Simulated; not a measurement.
# Rh(111) / 1 × (1 Ru(0001), 1 Rh(111)) / Rh(111): do interface resistances add?, part 2 of 2

Wanted: transmission through repeats of Rh(111) / 1 × (1 Ru(0001), 1 Rh(111)) / Rh(111).

unnamed code; plane-wave DFT, PBE, PAW files; ballistic transport by layer matching (Landauer), zero bias; PAW set soft_1.

So far, transmission per spin nearest the Fermi level: step 2 (with 1 film) 1.34; step 3 (12 atoms, bilayers 2) 1.14.

### 4. With 4 films, k-mesh 16×16×1, bilayers 4

The stack now holds 4 films; the k-mesh follows the cell, and the energies span -0.27 to 0.27 eV.

System of this step: Rh(111) / 4 × (1 Ru(0001), 1 Rh(111)) / Rh(111). The cell holds 15 atoms: 11 Rh and 4 Ru. Its edges and angles: a = 2.689 Å, b = 2.689 Å, c = 32.823 Å, α = 90.0°, β = 90.0°, γ = 120.0°. It derives from Rh and Ru. Regions: lead, 8 atoms (8 Rh); films, 7 atoms (4 Ru and 3 Rh). The structure is stacked along c, and the current runs across the ab planes.

File input.yaml:

```yaml
crystal:
  lattice:
    - [2.6891977995, 0.0, 0.0]
    - [-1.3445988998, 2.3289136102, 0.0]
    - [0.0, 0.0, 32.8227953253]
  atoms:
    - { symbol: Rh, position: [0.0, 0.0, 0.033448108] }
    - { symbol: Rh, position: [0.3333333333, 0.6666666667, 0.1003443241] }
    - { symbol: Rh, position: [0.6666666667, 0.3333333333, 0.1672405402] }
    - { symbol: Rh, position: [0.0, 0.0, 0.2341367563] }
    - { symbol: Ru, position: [0.3333333333, 0.6666666667, 0.3006025672] }
    - { symbol: Rh, position: [0.6666666667, 0.3333333333, 0.3670683782] }
    - { symbol: Ru, position: [0.0, 0.0, 0.4335341891] }
    - { symbol: Rh, position: [0.3333333333, 0.6666666667, 0.5] }
    - { symbol: Ru, position: [0.6666666667, 0.3333333333, 0.5664658109] }
    - { symbol: Rh, position: [0.0, 0.0, 0.6329316218] }
    - { symbol: Ru, position: [0.3333333333, 0.6666666667, 0.6993974328] }
    - { symbol: Rh, position: [0.6666666667, 0.3333333333, 0.7658632437] }
    - { symbol: Rh, position: [0.0, 0.0, 0.8327594598] }
    - { symbol: Rh, position: [0.3333333333, 0.6666666667, 0.8996556759] }
    - { symbol: Rh, position: [0.6666666667, 0.3333333333, 0.966551892] }
kpoints:
  mp_grid: { grid: [16, 16, 1] }
hamiltonian:
  xc: pbe
  pseudopotentials: { kind: paw, paw: { folder: soft_1 } }
scf:
  occupations: { method: fermi_dirac, width: 0.1 }
output:
  transmission:
    leads: [[0, 1]]
    kmesh: [32, 32]
    e_range: [-0.27, 0.27]
    de: 0.036
  write_potential: true
  write_density: true
  volumetric_format: npy
```

On the command line:

```console
$ dft run input.yaml --threads 4 --pin off --max-ram 8192MiB --backend cpu --events-out ev --progress --plain --runs-dir out
```

Numbers of over 12 decimals in the logs are rounded to 6 here.

Log:

```text
[...]
Crystal: 15 atoms, lattice volume = 205.566 Å³
Basis set: ecut = 420 eV, 4087 PW (Γ)
Bands: 151, of which v1, the nominal top of the filled ones, is band 126 counted from 1 (125 counted from 0)
Symmetry: 12 space group operations
[...]
k-points: 30 of 256
[...]
--- Transmission ---
  basis      : 55 plane waves across, 60 finite elements along
  points     : 102, standing for a mesh of 32 x 32
[...]
filled         : 4.3 meV under the level at which it is neutral
    channels       : 1.804688e0 a spin
[...]
slowest decay  : 0.0471 /Å at (0.4062, 0.1875)
  junction   : crystal 0 to crystal 0, 0.70 to 31.33 Å
    transmission   : 9.869770e-1 a spin
[...]
resistance     : 3.7305e-4 Ω µm² beyond half of each lead's own
[key lines of the parts left out:]
SCF converged after 10 iterations
Free energy (F): -93947.058242 eV
Fermi energy:    22.656155 eV
```

The job ended after 82 s (4 threads of Arm Neoverse V1, shared host; peak memory 1.3 GiB; 4.7 min of CPU time).

Numbers from this step:

```yaml
free_energy: -93947.0582 eV
energy_at_zero_smearing: -93946.7555 eV
fermi_energy: 22.66 eV
step_of_the_lead_s_potential: 5.8 meV
estimated_errors_of_the_lead_s_conductance: 0, 2.9, 0.1 % (band edges, k-mesh, distance from neutral)
lead_conductance_per_cell: 1.801 G₀
conductance_of_the_junction: 1.22e15 S/m²
junction_conductance_per_cell: 0.9836 G₀
estimated_errors_of_the_junction_s_conductance: 0.2, 0.4, 3.5, 2.5, 0.2 % (energy step, band edges, k-mesh, leads' steps, distance from neutral)
area_resistance_that_the_stack_adds_contact_term_taken_off_spin_by_spin: 0.3730 fΩ m²
```

Per spin. The transmission, zone mean by energy, zero at the Fermi level:

```
energy (eV)  transmission, zone mean
     -0.270                     1.04
     -0.234                     1.02
     -0.198                    0.984
     -0.162                    0.986
     -0.126                     1.00
     -0.090                    0.967
     -0.054                    0.960
     -0.018                    0.973
      0.018                    0.987
      0.054                     1.01
      0.090                     1.03
      0.126                     1.01
      0.162                     1.02
      0.198                     1.06
      0.234                     1.10
      0.270                     1.15
```

The conductance of the junction is 1.2e15 S/m², 14 % under the 1.4e15 S/m² of the last finished run.

### 5. With 6 films, k-mesh 16×16×1, bilayers 6

The stack now holds 6 films; the k-mesh follows the cell, and the energies span -0.27 to 0.27 eV.

System of this step: Rh(111) / 6 × (1 Ru(0001), 1 Rh(111)) / Rh(111). The cell holds 21 atoms: 15 Rh and 6 Ru. Its edges and angles: a = 2.689 Å, b = 2.689 Å, c = 45.941 Å, α = 90.0°, β = 90.0°, γ = 120.0°. It derives from Rh and Ru. Regions: lead, 10 atoms (10 Rh); films, 11 atoms (6 Ru and 5 Rh). The structure is stacked along c, and the current runs across the ab planes.

File input.yaml:

```yaml
crystal:
  lattice:
    - [2.6891977995, 0.0, 0.0]
    - [-1.3445988998, 2.3289136102, 0.0]
    - [0.0, 0.0, 45.9406117747]
  atoms:
    - { symbol: Rh, position: [0.0, 0.0, 0.0238973832] }
    - { symbol: Rh, position: [0.3333333333, 0.6666666667, 0.0716921496] }
    - { symbol: Rh, position: [0.6666666667, 0.3333333333, 0.119486916] }
    - { symbol: Rh, position: [0.0, 0.0, 0.1672816825] }
    - { symbol: Ru, position: [0.3333333333, 0.6666666667, 0.214768941] }
    - { symbol: Rh, position: [0.6666666667, 0.3333333333, 0.2622561995] }
    - { symbol: Ru, position: [0.0, 0.0, 0.309743458] }
    - { symbol: Rh, position: [0.3333333333, 0.6666666667, 0.3572307165] }
    - { symbol: Ru, position: [0.6666666667, 0.3333333333, 0.4047179751] }
    - { symbol: Rh, position: [0.0, 0.0, 0.4522052336] }
    - { symbol: Ru, position: [0.3333333333, 0.6666666667, 0.4996924921] }
    - { symbol: Rh, position: [0.6666666667, 0.3333333333, 0.5471797506] }
    - { symbol: Ru, position: [0.0, 0.0, 0.5946670091] }
    - { symbol: Rh, position: [0.3333333333, 0.6666666667, 0.6421542677] }
    - { symbol: Ru, position: [0.6666666667, 0.3333333333, 0.6896415262] }
    - { symbol: Rh, position: [0.0, 0.0, 0.7371287847] }
    - { symbol: Rh, position: [0.3333333333, 0.6666666667, 0.7849235511] }
    - { symbol: Rh, position: [0.6666666667, 0.3333333333, 0.8327183175] }
    - { symbol: Rh, position: [0.0, 0.0, 0.880513084] }
    - { symbol: Rh, position: [0.3333333333, 0.6666666667, 0.9283078504] }
    - { symbol: Rh, position: [0.6666666667, 0.3333333333, 0.9761026168] }
kpoints:
  mp_grid: { grid: [16, 16, 1] }
hamiltonian:
  xc: pbe
  pseudopotentials: { kind: paw, paw: { folder: soft_1 } }
scf:
  occupations: { method: fermi_dirac, width: 0.1 }
output:
  transmission:
    leads: [[0, 1]]
    kmesh: [32, 32]
    e_range: [-0.27, 0.27]
    de: 0.036
  write_potential: true
  write_density: true
  volumetric_format: npy
```

Log:

```text
[...]
Crystal: 21 atoms, lattice volume = 287.722 Å³
Basis set: ecut = 420 eV, 5691 PW (Γ)
Bands: 211, of which v1, the nominal top of the filled ones, is band 176 counted from 1 (175 counted from 0)
Symmetry: 12 space group operations
[...]
k-points: 30 of 256
[...]
--- Transmission ---
  basis      : 55 plane waves across, 82 finite elements along
  points     : 102, standing for a mesh of 32 x 32
[...]
filled         : 8.0 meV under the level at which it is neutral
    channels       : 1.792969e0 a spin
[...]
slowest decay  : 0.0576 /Å at (0.4062, 0.1875)
  junction   : crystal 0 to crystal 0, -1.50 to 42.25 Å
    transmission   : 9.509071e-1 a spin
[...]
resistance     : 3.9637e-4 Ω µm² beyond half of each lead's own
[key lines of the parts left out:]
SCF converged after 10 iterations
Free energy (F): -131316.148479 eV
Fermi energy:    22.675384 eV
```

Run time: 2.4 min. Hardware: 4 threads; peak memory 2.1 GiB.

This step gave:

- free energy: -131316.1485 eV
- energy at zero smearing: -131315.7345 eV
- Fermi energy: 22.68 eV
- step of the lead's potential: 1.3 meV
- estimated errors of the lead's conductance: 0, 3, 0.2 % (band edges, k-mesh, distance from neutral)
- lead conductance per cell: 1.799 G₀
- conductance of the junction: 1.18e15 S/m²
- junction conductance per cell: 0.9559 G₀
- estimated errors of the junction's conductance: 0.2, 0.3, 3.8, 1.2, 0 % (energy step, band edges, k-mesh, leads' steps, distance from neutral)
- area resistance that the stack adds (contact term taken off, spin by spin): 0.3964 fΩ m²

Per spin. Transmission, zone mean against energy, zero at the Fermi level:

| energy (eV) | transmission, zone mean |
| --- | --- |
| -0.270 | 1.00 |
| -0.234 | 0.982 |
| -0.198 | 0.987 |
| -0.162 | 0.976 |
| -0.126 | 0.961 |
| -0.090 | 0.968 |
| -0.054 | 0.948 |
| -0.018 | 0.956 |
| 0.018 | 0.951 |
| 0.054 | 0.955 |
| 0.090 | 0.977 |
| 0.126 | 0.994 |
| 0.162 | 1.03 |
| 0.198 | 1.02 |
| 0.234 | 1.03 |
| 0.270 | 1.05 |

The conductance of the junction is 1.2e15 S/m², 2.8 % under the 1.2e15 S/m² of the last finished run, within the error estimates, leads' steps apart, of 3.5 and 3.8 %.

### 6. With 8 films, k-mesh 16×16×1, bilayers 8

The stack now holds 8 films; the k-mesh follows the cell, and the energies span -0.27 to 0.27 eV.

System of this step: Rh(111) / 8 × (1 Ru(0001), 1 Rh(111)) / Rh(111). The cell holds 24 atoms: 16 Rh and 8 Ru. Its edges and angles: a = 2.689 Å, b = 2.689 Å, c = 52.471 Å, α = 90.0°, β = 90.0°, γ = 120.0°. It derives from Rh and Ru. Regions: lead, 9 atoms (9 Rh); films, 15 atoms (8 Ru and 7 Rh). The structure is stacked along c, and the current runs across the ab planes.

File input.yaml:

```yaml
crystal:
  lattice:
    - [2.6891977995, 0.0, 0.0]
    - [-1.3445988998, 2.3289136102, 0.0]
    - [0.0, 0.0, 52.471265798]
  atoms:
    - { symbol: Rh, position: [0.0, 0.0, 0.0209230783] }
    - { symbol: Rh, position: [0.3333333333, 0.6666666667, 0.062769235] }
    - { symbol: Rh, position: [0.6666666667, 0.3333333333, 0.1046153917] }
    - { symbol: Rh, position: [0.0, 0.0, 0.1464615483] }
    - { symbol: Ru, position: [0.3333333333, 0.6666666667, 0.18803847] }
    - { symbol: Rh, position: [0.6666666667, 0.3333333333, 0.2296153917] }
    - { symbol: Ru, position: [0.0, 0.0, 0.2711923133] }
    - { symbol: Rh, position: [0.3333333333, 0.6666666667, 0.312769235] }
    - { symbol: Ru, position: [0.6666666667, 0.3333333333, 0.3543461567] }
    - { symbol: Rh, position: [0.0, 0.0, 0.3959230783] }
    - { symbol: Ru, position: [0.3333333333, 0.6666666667, 0.4375] }
    - { symbol: Rh, position: [0.6666666667, 0.3333333333, 0.4790769217] }
    - { symbol: Ru, position: [0.0, 0.0, 0.5206538433] }
    - { symbol: Rh, position: [0.3333333333, 0.6666666667, 0.562230765] }
    - { symbol: Ru, position: [0.6666666667, 0.3333333333, 0.6038076867] }
    - { symbol: Rh, position: [0.0, 0.0, 0.6453846083] }
    - { symbol: Ru, position: [0.3333333333, 0.6666666667, 0.68696153] }
    - { symbol: Rh, position: [0.6666666667, 0.3333333333, 0.7285384517] }
    - { symbol: Ru, position: [0.0, 0.0, 0.7701153734] }
    - { symbol: Rh, position: [0.3333333333, 0.6666666667, 0.811692295] }
    - { symbol: Rh, position: [0.6666666667, 0.3333333333, 0.8535384517] }
    - { symbol: Rh, position: [0.0, 0.0, 0.8953846083] }
    - { symbol: Rh, position: [0.3333333333, 0.6666666667, 0.937230765] }
    - { symbol: Rh, position: [0.6666666667, 0.3333333333, 0.9790769217] }
kpoints:
  mp_grid: { grid: [16, 16, 1] }
hamiltonian:
  xc: pbe
  pseudopotentials: { kind: paw, paw: { folder: soft_1 } }
scf:
  occupations: { method: fermi_dirac, width: 0.1 }
output:
  transmission:
    leads: [[0, 1]]
    kmesh: [32, 32]
    e_range: [-0.27, 0.27]
    de: 0.036
  write_potential: true
  write_density: true
  volumetric_format: npy
```

Log:

```text
[...]
Crystal: 24 atoms, lattice volume = 328.623 Å³
Basis set: ecut = 420 eV, 6505 PW (Γ)
Bands: 240, of which v1, the nominal top of the filled ones, is band 200 counted from 1 (199 counted from 0)
Symmetry: 12 space group operations
[...]
k-points: 30 of 256
[...]
--- Transmission ---
  basis      : 55 plane waves across, 95 finite elements along
  points     : 102, standing for a mesh of 32 x 32
[...]
filled         : 8.5 meV under the level at which it is neutral
    channels       : 1.792969e0 a spin
[...]
slowest decay  : 0.0589 /Å at (0.4062, 0.1875)
  junction   : crystal 0 to crystal 0, -0.70 to 49.58 Å
    transmission   : 9.466793e-1 a spin
[...]
resistance     : 4.0951e-4 Ω µm² beyond half of each lead's own
[key lines of the parts left out:]
SCF converged after 11 iterations
Free energy (F): -149476.366228 eV
Fermi energy:    22.717908 eV
```

It took 3.8 min on 4 threads; peak memory 2.6 GiB; 11 min of CPU time.

Numbers from this step:

```yaml
free_energy: -149476.3662 eV
energy_at_zero_smearing: -149475.9012 eV
fermi_energy: 22.72 eV
step_of_the_lead_s_potential: 1.4 meV
conductance_of_the_junction: 1.16e15 S/m²
junction_conductance_per_cell: 0.9413 G₀
estimated_errors_of_the_junction_s_conductance: 0, 2.1, 3.6, 1, 0.1 % (energy step, band edges, k-mesh, leads' steps, distance from neutral)
area_resistance_that_the_stack_adds_contact_term_taken_off_spin_by_spin: 0.4095 fΩ m²
```

Per spin. Table of transmission, zone mean by energy, zero at the Fermi level:

```
energy (eV)  transmission, zone mean
     -0.270                     1.01
     -0.234                    0.992
     -0.198                    0.988
     -0.162                    0.987
     -0.126                    0.927
     -0.090                    0.920
     -0.054                    0.921
     -0.018                    0.938
      0.018                    0.947
      0.054                    0.942
      0.090                    0.948
      0.126                    0.993
      0.162                    0.969
      0.198                     1.01
      0.234                     1.02
      0.270                     1.06
```

The conductance of the junction is 1.2e15 S/m², 1.5 % under the 1.2e15 S/m² of the last finished run, within the error estimates, leads' steps apart, of 3.8 and 3.6 %.

### 7. Cost and result by level

Times are for 4 threads of Arm Neoverse V1, shared host. The runs compared:

```
no.  bilayers  area resistance that the stack adds (contact term taken off, spin by spin) (fΩ m²)  conductance of the junction (S/m²)     time  memory (GiB)
  1         1                                                                              0.1565                             1.65e15  1.8 min          0.81
  2         2                                                                              0.2559                             1.42e15     62 s          0.90
  3         4                                                                              0.3730                             1.22e15     82 s           1.3
  4         6                                                                              0.3964                             1.18e15  2.4 min           2.1
  5         8                                                                              0.4095                             1.16e15  3.8 min           2.6
```

### 8. With 2 films

The run is repeated with changed settings as a check of sensitivity.

This step: plane-wave DFT, PBE, PAW files; ballistic transport by layer matching (Landauer), zero bias; changed: output.transmission.kmesh = [8, 8]; PAW set soft_1.

System of this step: Rh(111) / 2 × (1 Ru(0001), 1 Rh(111)) / Rh(111). The cell holds 12 atoms: 10 Rh and 2 Ru. Cell: a = 2.689 Å, b = 2.689 Å, c = 26.292 Å, α = 90.0°, β = 90.0°, γ = 120.0°. It derives from Rh and Ru. Regions: lead, 9 atoms (9 Rh); films, 3 atoms (2 Ru and 1 Rh). The structure is stacked along c, and the current runs across the ab planes.

File input.yaml:

```yaml
crystal:
  lattice:
    - [2.6891977995, 0.0, 0.0]
    - [-1.3445988998, 2.3289136102, 0.0]
    - [0.0, 0.0, 26.292141302]
  atoms:
    - { symbol: Rh, position: [0.0, 0.0, 0.0417562188] }
    - { symbol: Rh, position: [0.3333333333, 0.6666666667, 0.1252686563] }
    - { symbol: Rh, position: [0.6666666667, 0.3333333333, 0.2087810939] }
    - { symbol: Rh, position: [0.0, 0.0, 0.2922935315] }
    - { symbol: Ru, position: [0.3333333333, 0.6666666667, 0.3752686563] }
    - { symbol: Rh, position: [0.6666666667, 0.3333333333, 0.4582437812] }
    - { symbol: Ru, position: [0.0, 0.0, 0.5412189061] }
    - { symbol: Rh, position: [0.3333333333, 0.6666666667, 0.624194031] }
    - { symbol: Rh, position: [0.6666666667, 0.3333333333, 0.7077064685] }
    - { symbol: Rh, position: [0.0, 0.0, 0.7912189061] }
    - { symbol: Rh, position: [0.3333333333, 0.6666666667, 0.8747313437] }
    - { symbol: Rh, position: [0.6666666667, 0.3333333333, 0.9582437812] }
kpoints:
  mp_grid: { grid: [16, 16, 1] }
hamiltonian:
  xc: pbe
  pseudopotentials: { kind: paw, paw: { folder: soft_1 } }
scf:
  occupations: { method: fermi_dirac, width: 0.1 }
output:
  transmission: { leads: [[0, 1]], kmesh: [8, 8], e_range: [-0.27, 0.27], de: 0.036 }
  write_potential: true
  write_density: true
  volumetric_format: npy
```

Log:

```text
[...]
Crystal: 12 atoms, lattice volume = 164.665 Å³
Basis set: ecut = 420 eV, 3273 PW (Γ)
Bands: 122, of which v1, the nominal top of the filled ones, is band 101 counted from 1 (100 counted from 0)
Symmetry: 12 space group operations
[...]
k-points: 30 of 256
[...]
SCF iter   1: F=—  HF=-75793.237446 eV  |F-HF|=—  |Δ(HF+E_count)|=         —  Δρ=1.19e-1  dr2=6.25e1  ethr=3.10e-3  ⟨swp⟩=5.0  Hψ=10947  notcnv=0  defer=27
[...]
SCF iter  10: F=-75786.847726 eV  HF=-75786.847726 eV  |F-HF|=1.66e-8  |Δ(HF+E_count)|=   1.01e-8  Δρ=1.47e-6  dr2=1.75e-8  ethr=4.95e-11  ⟨swp⟩=7.2  Hψ=8397  notcnv=0
SCF 1 converged in 10 iterations: F = -75786.847726 eV  dr2 = 1.75e-8
[...]
transmission: 48 of 480 steps passed
transmission: 96 of 480 steps passed
[...]
transmission: 480 of 480 steps passed
SCF converged after 10 iterations
Free energy (F): -75786.847726 eV
[...]
Internal energy: -75786.356379 eV  (E = F + TS)
E sigma→0 (E₀):  -75786.602052 eV
Entropy (-TS):   -0.491348 eV (-40.946 meV/atom)
Fermi energy:    22.558297 eV
[...]
--- Band table (eV; the first three rows and the last of 30) ---
  k-point 0: bands = [... 97 lower, 21.5488, 21.5488, 21.5940, 21.5940, 21.6907, 21.6907, 21.8297, 21.8297, ... 17 higher]
  k-point 1: bands = [... 97 lower, 21.4700, 21.5226, 21.5674, 21.6009, 21.6383, 21.6633, 21.7551, 21.7692, ... 17 higher]
  k-point 2: bands = [... 97 lower, 21.0900, 21.1231, 21.1992, 21.4192, 21.4577, 21.7062, 21.7505, 21.7759, ... 17 higher]
  k-point 29: bands = [... 97 lower, 22.6515, 22.7108, 22.7555, 22.7814, 22.9427, 22.9515, 23.0287, 23.0531, ... 17 higher]
--- Transmission ---
  basis      : 55 plane waves across, 48 finite elements along
  points     : 10, standing for a mesh of 8 x 8
[...]
filled         : 12.6 meV under the level at which it is neutral
    channels       : 2.062500e0 a spin
[...]
junction   : crystal 0 to crystal 0, -0.70 to 23.40 Å
    transmission   : 1.236719e0 a spin
[...]
resistance     : 2.8373e-4 Ω µm² beyond half of each lead's own
```

It took 15 s on 4 threads; peak memory 0.9 GiB; 56 s of CPU time.

Residual by cycle:

cycle, log10 residual and a bar from the least value:
```
        1        1.8 ##############################
        2        1.3 ############################
        3       -0.4 #######################
        4       -0.7 ######################
        5       -1.4 ####################
        6       -2.7 ################
        7       -4.1 ###########
        8       -5.1 ########
        9       -6.7 ###
       10       -7.8
```

The run finished with changed settings (output.transmission.kmesh = [8, 8]); it serves as a test.

The two runs compared:

| quantity | this run | sound run | difference |
| --- | --- | --- | --- |
| ballistic conductance of the lead (S/m²) | 2.566e15 | 2.226e15 | 3.4e14 |
| lead conductance per cell (G₀) | 2.0740 | 1.7995 | 0.275 |
| conductance of the junction (S/m²) | 1.485e15 | 1.418e15 | 6.7e13 |
| junction conductance per cell (G₀) | 1.2003 | 1.1464 | 0.0539 |
| area resistance that the stack adds (contact term taken off, spin by spin) (fΩ m²) | 0.28373 | 0.25592 | 0.0278 |

The two runs differ clearly in the ballistic conductance of the lead: 2.6e15 S/m² against 2.2e15 S/m².

### 9. Outcome

| Quantity | Value |
| --- | --- |
| area resistance, 1 film | 0.156 fΩ m² |
| area resistance, 2 films | 0.256 fΩ m² |
| area resistance, 4 films | 0.373 fΩ m² |
| area resistance, 6 films | 0.396 fΩ m² |
| area resistance, 8 films | 0.410 fΩ m² |

**Reading.** The stack adds 0.16 fΩ m² with 1 film and 0.41 fΩ m² with 8. From 2 to 8 films it grows by 60 %. The last film adds 0.0066 fΩ m², against 0.16 per film at the start: coherent reflections don't add like series resistors. Atoms sit on ideal sites and aren't relaxed. Ru(0001) is compressed by 0.61 % in plane to fit Rh(111), at its own atomic volume.

[Logs are printed without paths, hosts, clocks, repeated set-up lines and the standing remarks that a program may print on its own settings, such as how far it seeks lower states.]

[Hosts, paths, dates, database ids (printed as entryN), source tags and the programs' standing remarks are cut or masked in the printed files.]
